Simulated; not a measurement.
# Mg on W(100): change of the work function

Wanted: Δφ(θ) for Mg/W(100), starting from the hollow site.

Main program and level: unnamed code; plane-wave DFT, PBE, built-in PAW.

Report form: the programs' logs are mostly left out.

### Step 1. The structure

The cell holds 5 atoms: 5 W. Cell: a = 3.160 Å, b = 3.160 Å, c = 24.320 Å, α = 90.0°, β = 90.0°, γ = 90.0°. Vacuum lies along c.

### Step 2. The clean slab

The bare slab comes first, as the zero from which every change is counted. The two lowest layers are held at bulk places and the upper ones relax. The dipole correction removes the false field that a one-sided slab makes across the periodic vacuum, so each face gets a flat vacuum level of its own.

The input, input.yaml:

```yaml
crystal:
  lattice:
    - [3.16, 0.0, 0.0]
    - [0.0, 3.16, 0.0]
    - [0.0, 0.0, 24.32]
  atoms:
    - { symbol: W, position: [0.0, 0.0, 0.3700657895] }
    - { symbol: W, position: [0.5, 0.5, 0.4350328947] }
    - { symbol: W, position: [0.0, 0.0, 0.5] }
    - { symbol: W, position: [0.5, 0.5, 0.5649671053] }
    - { symbol: W, position: [0.0, 0.0, 0.6299342105] }
kpoints:
  mp_grid: { grid: [12, 12, 1] }
hamiltonian:
  xc: pbe
scf:
  occupations: { method: fermi_dirac, width: 0.1 }
  convergence: { dr2_threshold: 1.0e-08 }
efield:
  axis: 3
  dipole_correction: true
  ramp_position: 0.97
  ramp_width: 0.06
relax:
  f_tol: 0.02
  max_steps: 60
  constraints: [{ sites: [0, 1] }]
output:
  write_potential: true
  write_density: true
  volumetric_format: npy
```

The run is started by

```bash
$ dft run input.yaml --threads 4 --pin off --max-ram 16384MiB --backend cpu --events-out ev --progress --plain --runs-dir out
```

Wall time 31 s (4 threads of Arm Neoverse V1, shared host); peak memory 0.62 GiB; 2 min of CPU time.

Step by step:

```tsv
step	energy less that of the first step (eV)	largest force component (eV/Å)
1	0.0000	1.5923
2	0.2389	2.9711
3	-0.1112	0.2016
4	-0.1130	0.0101
```

Relaxation step 2 was tried and not accepted.

The run keeps the 8 symmetry operations that it works with, so distortions that break them were not tested.

The atoms that moved most (Å):

```tsv
atom	dx	dy	dz	length
W5	0.000	0.000	-0.086	0.086
W4	0.000	0.000	0.064	0.064
```

Numbers from this step:

```yaml
energy_at_zero_smearing: -51918.9390 eV
work_function_upper_face: 4.140 eV
work_function_lower_face: 4.251 eV
dipole_along_the_normal: 0.006111 e·Å
step_between_the_vacuum_levels: -0.1107 eV
```

Running mean over 1.58 Å of the planar mean; the ramp of the sawtooth is left out. Electron's electrostatic potential energy less the Fermi level against z:

z (Å), electron's electrostatic potential energy less the Fermi level (eV) and a bar from the least value:
```
      3.0        4.3 ##############################
      3.5        4.3 ##############################
      4.0        4.3 ##############################
      4.5        4.2 ##############################
      5.0        4.2 ##############################
      5.5        4.2 ##############################
      6.0        4.2 ##############################
      6.5        4.0 ##############################
      7.0        3.4 #############################
      7.5        1.7 ##########################
      8.0       -2.6 ###################
      8.5       -8.0 ##########
      9.0      -11.3 ####
      9.5      -12.2 ###
     10.0      -12.4 ###
     10.5      -12.5 ##
     11.0      -12.6 ##
     11.5      -12.7 ##
     12.0      -12.6 ##
     12.5      -12.2 ###
     13.0      -12.0 ###
     13.5      -12.4 ##
     14.0      -13.4 #
     14.5      -13.9 
     15.0      -13.0 #
     15.5      -10.2 ######
     16.0       -5.2 ##############
     16.5        0.0 #######################
     17.0        2.8 ############################
     17.5        3.7 #############################
     18.0        4.0 ##############################
     18.5        4.1 ##############################
     19.0        4.1 ##############################
     19.5        4.1 ##############################
     20.0        4.1 ##############################
     20.5        4.1 ##############################
     21.0        4.1 ##############################
```

The relaxation took 4 steps and lowered the energy by 0.11 eV; the largest force on the free atoms ends at 0.010 eV/Å.

The work function of the upper face is 4.14 eV.

### Step 3. Adsorbate added, k-mesh 4×4×1, coverage 0.111 ML

System of this step: MgW45 (Mg/W(100)). The cell holds 46 atoms: 45 W and 1 Mg. Its edges and angles: a = 9.480 Å, b = 9.480 Å, c = 26.413 Å, α = 90.0°, β = 90.0°, γ = 90.0°. Vacuum lies along c.

The clean slab as it ended is repeated in the plane and the adsorbate is set on one face; the cell's size fixes the coverage, and the k-mesh shrinks with it to keep the sampling density about even. Adsorbate and upper layers relax, since the dipole depends on the height.

The input, input.yaml:

```yaml
crystal:
  lattice:
    - [9.48, 0.0, 0.0]
    - [0.0, 9.48, 0.0]
    - [0.0, 0.0, 26.4130171908]
  atoms:
    - { symbol: W, position: [0.0, 0.0, 0.3407410799] }
    - { symbol: W, position: [0.1666666667, 0.1666666667, 0.4005600694] }
    - { symbol: W, position: [0.0, 0.0, 0.4603475808] }
    - { symbol: W, position: [0.1666666667, 0.1666666667, 0.5226129915] }
    - { symbol: W, position: [0.0, 0.0, 0.5767688792] }
    - { symbol: W, position: [0.0, 0.3333333333, 0.3407410799] }
    - { symbol: W, position: [0.1666666667, 0.5, 0.4005600694] }
    - { symbol: W, position: [0.0, 0.3333333333, 0.4603475808] }
[... 34 atom lines left out ...]
    - { symbol: W, position: [0.6666666667, 0.6666666667, 0.4603475808] }
    - { symbol: W, position: [0.8333333333, 0.8333333333, 0.5226129915] }
    - { symbol: W, position: [0.6666666667, 0.6666666667, 0.5767688792] }
    - { symbol: Mg, position: [0.1666666667, 0.1666666667, 0.6592589201] }
kpoints:
  mp_grid: { grid: [4, 4, 1] }
hamiltonian:
  xc: pbe
scf:
  occupations: { method: fermi_dirac, width: 0.1 }
  convergence: { dr2_threshold: 1.0e-08 }
efield:
  axis: 3
  dipole_correction: true
  ramp_position: 0.97
  ramp_width: 0.06
relax:
  f_tol: 0.02
  max_steps: 60
  constraints:
    - { sites: [0, 1, 5, 6, 10, 11, 15, 16, 20, 21, 25, 26, 30, 31, 35, 36, 40, 41] }
output:
  write_potential: true
  write_density: true
  volumetric_format: npy
```

The job ended after 50 min (4 threads; peak memory 11 GiB; 3.3 h of CPU time).

Step by step:

```tsv
step	energy less that of the first step (eV)	largest force component (eV/Å)
1	0.0000	1.0937
2	-0.1919	0.6070
3	-0.2773	0.1052
4	-0.2888	0.1078
5	-0.3109	0.2307
6	-0.2205	0.9317
7	-0.4587	0.4737
8	-0.5928	0.1898
9	-0.6051	0.0572
10	-0.6068	0.0217
11	-0.6070	0.0071
```

Relaxation step 6 was tried and not accepted.

Forces are held to the 8 operations that the run works with; a distortion that breaks them can't arise in this run.

The atoms that moved most (Å):

```tsv
atom	dx	dy	dz	length
Mg46	0.000	0.000	-0.480	0.480
W15	0.230	0.000	0.060	0.237
W35	0.000	0.230	0.060	0.237
W40	0.000	-0.230	0.060	0.237
W30	-0.230	0.000	0.060	0.237
W25	0.143	0.143	0.041	0.206
W20	0.143	-0.143	0.041	0.206
W10	-0.143	0.143	0.041	0.206
```

This step gave:

```
energy at zero smearing        : -469195.5479 eV
work function, upper face      : 4.050 eV
work function, lower face      : 4.237 eV
dipole along the normal        : 0.09289 e·Å
step between the vacuum levels : -0.1870 eV
```

Running mean over 1.58 Å of the planar mean; the ramp of the sawtooth is left out. Table of electron's electrostatic potential energy less the Fermi level by z:

```tsv
z (Å)	electron's electrostatic potential energy less the Fermi level (eV)
3.5	4.24
4.0	4.24
4.5	4.23
5.0	4.23
5.5	4.21
6.0	4.14
6.5	3.96
7.0	3.39
7.5	1.69
8.0	-2.58
8.5	-7.98
9.0	-11.3
9.5	-12.1
10.0	-12.3
10.5	-12.5
11.0	-12.6
11.5	-12.6
12.0	-12.6
12.5	-12.3
13.0	-12.2
13.5	-12.4
14.0	-13.1
14.5	-13.3
15.0	-12.7
15.5	-10.5
16.0	-6.02
16.5	-1.13
17.0	1.74
17.5	2.88
18.0	3.56
18.5	3.88
19.0	3.99
19.5	4.03
20.0	4.04
20.5	4.05
21.0	4.05
21.5	4.05
22.0	4.05
22.5	4.05
23.0	4.05
```

The relaxation took 11 steps and lowered the energy by 0.61 eV; the largest force on the free atoms ends at 0.0071 eV/Å.

The covered face has 4.05 eV, -0.09 eV against the clean one; the bare back face has moved by -0.01 eV, a measure of how thin the slab is.

### Step 4. Adsorbate added, k-mesh 6×6×1, coverage 0.25 ML

System of this step: MgW20 (Mg/W(100)). The cell holds 21 atoms: 20 W and 1 Mg. Cell: a = 6.320 Å, b = 6.320 Å, c = 26.413 Å, α = 90.0°, β = 90.0°, γ = 90.0°. Vacuum lies along c.

Another coverage, to see how the dipoles act on each other as their distance changes.

The input, input.yaml:

```yaml
crystal:
  lattice:
    - [6.32, 0.0, 0.0]
    - [0.0, 6.32, 0.0]
    - [0.0, 0.0, 26.4130171908]
  atoms:
    - { symbol: W, position: [0.0, 0.0, 0.3407410799] }
    - { symbol: W, position: [0.25, 0.25, 0.4005600694] }
    - { symbol: W, position: [0.0, 0.0, 0.4603475808] }
    - { symbol: W, position: [0.25, 0.25, 0.5226129915] }
    - { symbol: W, position: [0.0, 0.0, 0.5767688792] }
    - { symbol: W, position: [0.0, 0.5, 0.3407410799] }
    - { symbol: W, position: [0.25, 0.75, 0.4005600694] }
    - { symbol: W, position: [0.0, 0.5, 0.4603475808] }
    - { symbol: W, position: [0.25, 0.75, 0.5226129915] }
    - { symbol: W, position: [0.0, 0.5, 0.5767688792] }
    - { symbol: W, position: [0.5, 0.0, 0.3407410799] }
    - { symbol: W, position: [0.75, 0.25, 0.4005600694] }
    - { symbol: W, position: [0.5, 0.0, 0.4603475808] }
    - { symbol: W, position: [0.75, 0.25, 0.5226129915] }
    - { symbol: W, position: [0.5, 0.0, 0.5767688792] }
    - { symbol: W, position: [0.5, 0.5, 0.3407410799] }
    - { symbol: W, position: [0.75, 0.75, 0.4005600694] }
    - { symbol: W, position: [0.5, 0.5, 0.4603475808] }
    - { symbol: W, position: [0.75, 0.75, 0.5226129915] }
    - { symbol: W, position: [0.5, 0.5, 0.5767688792] }
    - { symbol: Mg, position: [0.25, 0.25, 0.6592589201] }
kpoints:
  mp_grid: { grid: [6, 6, 1] }
hamiltonian:
  xc: pbe
scf:
  occupations: { method: fermi_dirac, width: 0.1 }
  convergence: { dr2_threshold: 1.0e-08 }
efield:
  axis: 3
  dipole_correction: true
  ramp_position: 0.97
  ramp_width: 0.06
relax:
  f_tol: 0.02
  max_steps: 60
  constraints: [{ sites: [0, 1, 5, 6, 10, 11, 15, 16] }]
output:
  dos: { projected: true, e_range: [-8, 4] }
  write_potential: true
  write_density: true
  volumetric_format: npy
  elf: true
```

Elapsed: 7.8 min, on 4 threads; peak memory 4.3 GiB.

Step by step:

```tsv
step	energy less that of the first step (eV)	largest force component (eV/Å)
1	0.0000	1.0185
2	-0.2109	0.6341
3	-0.3512	0.3162
4	-0.3843	0.3116
5	-0.3948	0.0897
6	-0.4033	0.0216
7	-0.4034	0.0056
```

The run keeps the 8 symmetry operations that it works with, so distortions that break them were not tested.

The atoms that moved most (Å):

```tsv
atom	dx	dy	dz	length
Mg21	0.000	0.000	-0.470	0.470
W20	0.122	0.122	0.042	0.177
W15	0.122	-0.122	0.042	0.177
W10	-0.122	0.122	0.042	0.177
W5	-0.122	-0.122	0.042	0.177
W19	0.000	0.000	-0.109	0.109
W4	0.000	0.000	0.059	0.059
W18	-0.014	-0.014	0.011	0.023
```

Final coordinates:

```xyz
21
Lattice="6.3200 0.0000 0.0000 0.0000 6.3200 0.0000 0.0000 0.0000 26.4130" Properties=species:S:1:pos:R:3
W     0.0000    0.0000    9.0000
W     1.5800    1.5800   10.5800
W     0.0144    0.0144   12.1697
W     1.5800    1.5800   13.8629
W    -0.1218   -0.1218   15.2762
W     0.0000    3.1600    9.0000
W     1.5800    4.7400   10.5800
W     0.0144    3.1456   12.1697
W     1.5800    4.7400   13.7954
W    -0.1218    3.2818   15.2762
W     3.1600    0.0000    9.0000
W     4.7400    1.5800   10.5800
W     3.1456    0.0144   12.1697
W     4.7400    1.5800   13.7954
W     3.2818   -0.1218   15.2762
W     3.1600    3.1600    9.0000
W     4.7400    4.7400   10.5800
W     3.1456    3.1456   12.1697
W     4.7400    4.7400   13.6947
W     3.2818    3.2818   15.2762
Mg    1.5800    1.5800   16.9430
```

This step gave:

- energy at zero smearing: -209600.4800 eV
- work function, upper face: 3.807 eV
- work function, lower face: 4.234 eV
- dipole along the normal: 0.09424 e·Å
- step between the vacuum levels: -0.4270 eV

The density of states has structure finer than the step of the table below, so its rows give means over 0.25 eV, whole bins alone (the curve runs from -8 to 1.98 eV). Peaks (eV: height): -3.970: 45.1, -3.010: 40.7, -2.920: 38.6, -2.470: 40.8, -2.230: 37.8, -0.540: 36.2, 1.230: 43.9.

The density of states by energy, zero at the Fermi level; means over each step:

energy (eV), density of states (states/eV a cell) and a bar:
```
    -7.75        1.3 
    -7.50        1.3 
    -7.25        1.4 
    -7.00        2.3 #
    -6.75        3.8 ###
    -6.50        2.9 ##
    -6.25        4.1 ###
    -6.00        6.9 ######
    -5.75        6.3 #####
    -5.50       10.2 #########
    -5.25       13.9 #############
    -5.00       14.7 ##############
    -4.75       15.2 ##############
    -4.50       13.6 ############
    -4.25       20.7 ####################
    -4.00       29.8 #############################
    -3.75       15.9 ###############
    -3.50       11.4 ##########
    -3.25       13.5 ############
    -3.00       30.8 ##############################
    -2.75       26.2 #########################
    -2.50       27.3 ##########################
    -2.25       27.6 ###########################
    -2.00       21.5 ####################
    -1.75       25.9 #########################
    -1.50       21.4 ####################
    -1.25       19.3 ##################
    -1.00       15.9 ###############
    -0.75       18.7 ##################
    -0.50       25.4 ########################
    -0.25       21.6 #####################
     0.00       21.3 ####################
     0.25       16.8 ################
     0.50       16.6 ################
     0.75       18.4 #################
     1.00       19.8 ###################
     1.25       29.0 ############################
     1.50       25.6 #########################
     1.75       25.4 ########################
```

Projected DOS per atom over height of the atomic layer and energy from the Fermi level. Layers: W4 W4 W4 W4 W4 Mg from below.

Values in states/eV, 22 rows by 6 columns, each cell a mean:
```
1.54 1.20 1.19 1.19 1.10 0.09
1.82 1.01 1.20 0.90 1.26 0.15
1.22 0.51 0.87 0.47 1.15 0.24
1.37 0.43 0.53 0.42 1.13 0.18
2.11 0.41 0.54 0.44 1.36 0.22
1.92 0.65 0.43 0.72 1.69 0.19
0.96 0.61 0.47 0.65 1.49 0.28
1.18 0.85 0.84 0.78 1.12 0.21
1.26 1.03 1.19 0.95 1.22 0.31
1.60 1.27 1.46 1.18 1.51 0.43
1.08 1.61 1.35 1.66 1.11 0.18
0.48 1.02 0.80 1.10 0.77 0.11
0.59 0.99 0.72 0.83 0.53 0.07
1.27 1.43 1.15 1.31 1.09 0.15
0.36 0.66 0.94 0.88 0.70 0.15
0.36 0.82 1.16 0.85 0.46 0.12
0.21 0.58 0.77 0.62 0.26 0.03
0.16 0.38 0.42 0.41 0.20 0.04
0.11 0.21 0.18 0.21 0.13 0.02
0.09 0.19 0.19 0.19 0.11 0.02
0.02 0.08 0.12 0.08 0.03 0.00
0.02 0.08 0.11 0.08 0.03 0.00
```
Columns: height of the atomic layer (Å) from 9 to 16.9 (not evenly spaced); rows upwards: energy from the Fermi level (eV) from -7.96 to 1.95.

ELF in the ca plane at fractional y = 0.250, with atoms of W and Mg within 0.2 Å of it. It is the smooth field of the valence electrons, not physical close to the nuclei.

Ten even steps from '0' (0.00) to '9' (0.65), each cell a mean:
```
56667643467667533466555789876421000000000000
55676434346775444346654556543100000000000000
45664599954663799944654443321000000000000000
45642783872543863962554332110000000000000000
45642783872543874962554332110000000000000000
45664599954663699944654443321000000000000000
55676434346775434346654556543110000000000000
56667643467667643466555789876421000000000000
66667654677667754566667899998642100000000000
56677522357776422346777533479863100000000000
55675477645774477644674122127974210000000000
45653797963553797962551456314885210000000000
45642771772442771772441544513885310000000000
45653697963553797962551356314885210000000000
55675467645775467645674122127974210000000000
56677532357776432356777533479863100000000000
66667654677667754566667899998642100000000000
```
Columns run along c (16.0 Å, from fractional 0.31 to 0.91 of the cell), rows up along a (6.3 Å). Atoms in or near the plane, at fractional coordinates: W at (0.40, 0.25), W at (0.52, 0.25), W at (0.40, 0.75), W at (0.52, 0.75), Mg at (0.64, 0.25).

Electrostatic potential energy in the ca plane at fractional y = 0.250, with atoms of W and Mg within 0.2 Å of it. With pseudopotentials it is smooth inside the atoms' cores, unlike the true potential.

Values in eV, 9 rows by 16 columns, each cell a mean:
```
  6   4  -5   1   4  -3  -1   6   8   8   8   8   8   8   8   8
  8  -1 -46 -21   2 -39 -31   6   9   9   8   8   8   8   8   8
  8  -3 -52 -26   1 -45 -37   5   9   9   8   8   8   8   8   8
  7   4 -12  -3   4  -9  -6   6   8   8   8   8   8   8   8   8
  6   5   3   4   5   4   4   6   6   6   7   8   8   8   8   8
  7   2 -25  -9   4 -18 -17   5  -5  -8   5   7   8   8   8   8
  9  -4 -56 -29   2 -45 -44   2 -30 -38   3   7   8   8   8   8
  8   1 -35 -14   4 -26 -25   4 -11 -15   4   7   8   8   8   8
  6   5   1   3   5   2   3   6   5   4   7   8   8   8   8   8
```
Columns run along c (16.0 Å, from fractional 0.31 to 0.91 of the cell; values clipped at the 3rd and 97th percentile), rows up along a (6.3 Å). Atoms in or near the plane, at fractional coordinates: W at (0.40, 0.25), W at (0.52, 0.25), W at (0.40, 0.75), W at (0.52, 0.75), Mg at (0.64, 0.25).

Valence density in the ca plane at fractional y = 0.250, with atoms of W and Mg within 0.2 Å of it. It is the smooth field of the valence electrons, not physical close to the nuclei.

Ten steps, logarithmic in the rise over the least value, from '0' (0 e/Å³) to '9' (22 e/Å³), each cell a mean:
```
01111111111111111111110000000000000000000000
00111233321111233321100000000000000000000000
00112356532112456531100000000000000000000000
00112566652112566641100000000000000000000000
00112566652112566641100000000000000000000000
00112356532112456531100000000000000000000000
00111233321111233221100000000000000000000000
01111111111111111111110000000000000000000000
01111111111111111111111000000000000000000000
01111222221111122211111100000000000000000000
00111345432112345421111132100000000000000000
00112466642112466642111587300000000000000000
00112566652112566652111699500000000000000000
00112466642112466642111487300000000000000000
00111245432112345421111122100000000000000000
01111122221111122211111100000000000000000000
01111111111111111111111000000000000000000000
```
Columns run along c (16.0 Å, from fractional 0.31 to 0.91 of the cell), rows up along a (6.3 Å). Atoms in or near the plane, at fractional coordinates: W at (0.40, 0.25), W at (0.52, 0.25), W at (0.40, 0.75), W at (0.52, 0.75), Mg at (0.64, 0.25).

The relaxation took 7 steps and lowered the energy by 0.40 eV; the largest force on the free atoms ends at 0.0056 eV/Å.

By hand: a sheet of dipoles makes a step −p/(ε₀A) in the electron's potential. With e/ε₀ = 180.95 V·Å, p = 0.09424 e·Å and A = 39.94 Å², that is −180.95 × (0.09424) / 39.94 = -0.427 eV, and the two vacuum levels of the run differ by -0.427 eV.

The covered face has 3.81 eV, -0.33 eV against the clean one; the bare back face has moved by -0.02 eV, a measure of how thin the slab is.

(Continued in part 2 of 2.)

[Logs are printed without paths, hosts, clocks, repeated set-up lines and the standing remarks that a program may print on its own settings, such as how far it seeks lower states.]

[Hosts, paths, dates, database ids (printed as entryN), source tags and the programs' standing remarks are cut or masked in the printed files.]

[Maps of the electrostatic potential energy from the program leave out the sawtooth potential of an applied field or a dipole correction, so their vacuum need not be flat; planar profiles and work functions include it.]

[The density of states shown here was stored with 400 of the rows of the run's finer table, so its peaks can read low, often by over a quarter, or be missed, and its means over a window can be off by a tenth or more.]
